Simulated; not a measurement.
## YN (model cell, started as CsCl type), mode at Γ of 213.6i cm⁻¹, pattern of space group no. 38: energy from the parent against largest atomic shift, fitted and tested on a withheld row

System: YN (model cell, started as CsCl type), mode at Γ of 213.6i cm⁻¹, pattern of space group no. 38, 1 Y and 1 N in the cell. Cell as run: a = 2.932, b = 2.932, c = 2.932 Å, angles 90.0, 90.0, 90.0°, 2 atoms. From the study “YN (model cell, started as CsCl type): a soft mode frozen in”.

Method: DFT LDA, scalar-relativistic, plane waves, PAW. Settings shared by all rows: cutoff 420 eV, Methfessel-Paxton occupations, smearing width 0.15 eV. Each path keeps the symmetry of its pattern, so a lower phase may lie along a pattern not tried. The starting cell was built on a prototype and not taken from a measurement, so the phase need not exist.

Results; the value marked ? is withheld:

```
largest atomic shift (Å)  energy from the parent (meV/atom)
                       0                               0.00
                    0.04                              -1.02
                    0.08                              -3.82
                    0.14                                  ?
                    0.22                             -17.22
                    0.32                             -10.49
                    0.45                              55.25
```

Q: Fit the rows given and predict the energy from the parent at largest atomic shift = 0.14 Å.

**Law.** Measured from the parent, where it is zero, the energy is expanded in even powers of the amplitude, as for a mode whose two signs are alike. In symbols, E = c2 u² + c4 u⁴ + c6 u⁶, with energy from the parent in meV/atom.

**Fit.** Least squares on 5 rows gives c2 = -615.31, c4 = 5647.69 and c6 = -6231.05.

```
largest atomic shift (Å)  computed      fit  computed − fit
                    0.04     -1.02   -0.970          -0.050
                    0.08     -3.82   -3.708          -0.112
                    0.22    -17.22  -17.257           0.037
                    0.32    -10.49  -10.478          -0.012
                    0.45     55.25   55.249           0.001
```

The quadratic term is negative, so the parent is unstable along this mode; the fit's minimum lies at u = 0.246 Å, 17.9 meV/atom down.

**Prediction.** At largest atomic shift = 0.14 Å the law predicts -9.937 meV/atom. The computed value is -9.99 meV/atom, 0.053 below the prediction. The row lies between fitted rows, so this is an interpolation. The miss is about equal to the rms residual of the fit, 0.057.

Measured cost of this study's runs, whether or not they are used above (LDA, YN, cutoff 420 eV), all on 4 threads of Intel Xeon Platinum 8259CL at 2.50GHz (Skylake/Cascade Lake), shared host:

| run | atoms | k-mesh | q-mesh | runs | wall time |
| --- | --- | --- | --- | --- | --- |
| SCF | 2 | 6×6×6 | – | 1 | 0.37 s |
| cell relaxation | 2 | 8×8×8 | – | 1 | 2.3 s |
| cell relaxation | 2 | 12×12×12 | – | 5 | 1.4 to 37 s each |
| DFPT phonons | 2 | 12×12×12 | – | 2 | 4.3 to 11 s each |
| DFPT phonons | 2 | 12×12×12 | 4×4×4 | 1 | 1.7 min |
| SCF | 4 | 12×10×10 | – | 8 | 1.9 s each |
| cell relaxation | 4 | 12×10×10 | – | 1 | 24 s |
| cell relaxation | 4 | 10×10×12 | – | 1 | 12 s |
| DFPT phonons | 4 | 10×10×12 | – | 1 | 32 s |
| SCF | 2 | 12×12×12 | – | 22 | 0.59 to 3.5 s each |
| cell relaxation | 2 | 14×14×14 | – | 1 | 1.5 s |
| DFPT phonons | 2 | 14×14×14 | – | 1 | 5.7 s |

[Logs are printed without paths, hosts, clocks, repeated set-up lines and the standing remarks that a program may print on its own settings, such as how far it seeks lower states.]

[Hosts, paths, dates, database ids (printed as entryN), source tags and the programs' standing remarks are cut or masked in the printed files.]
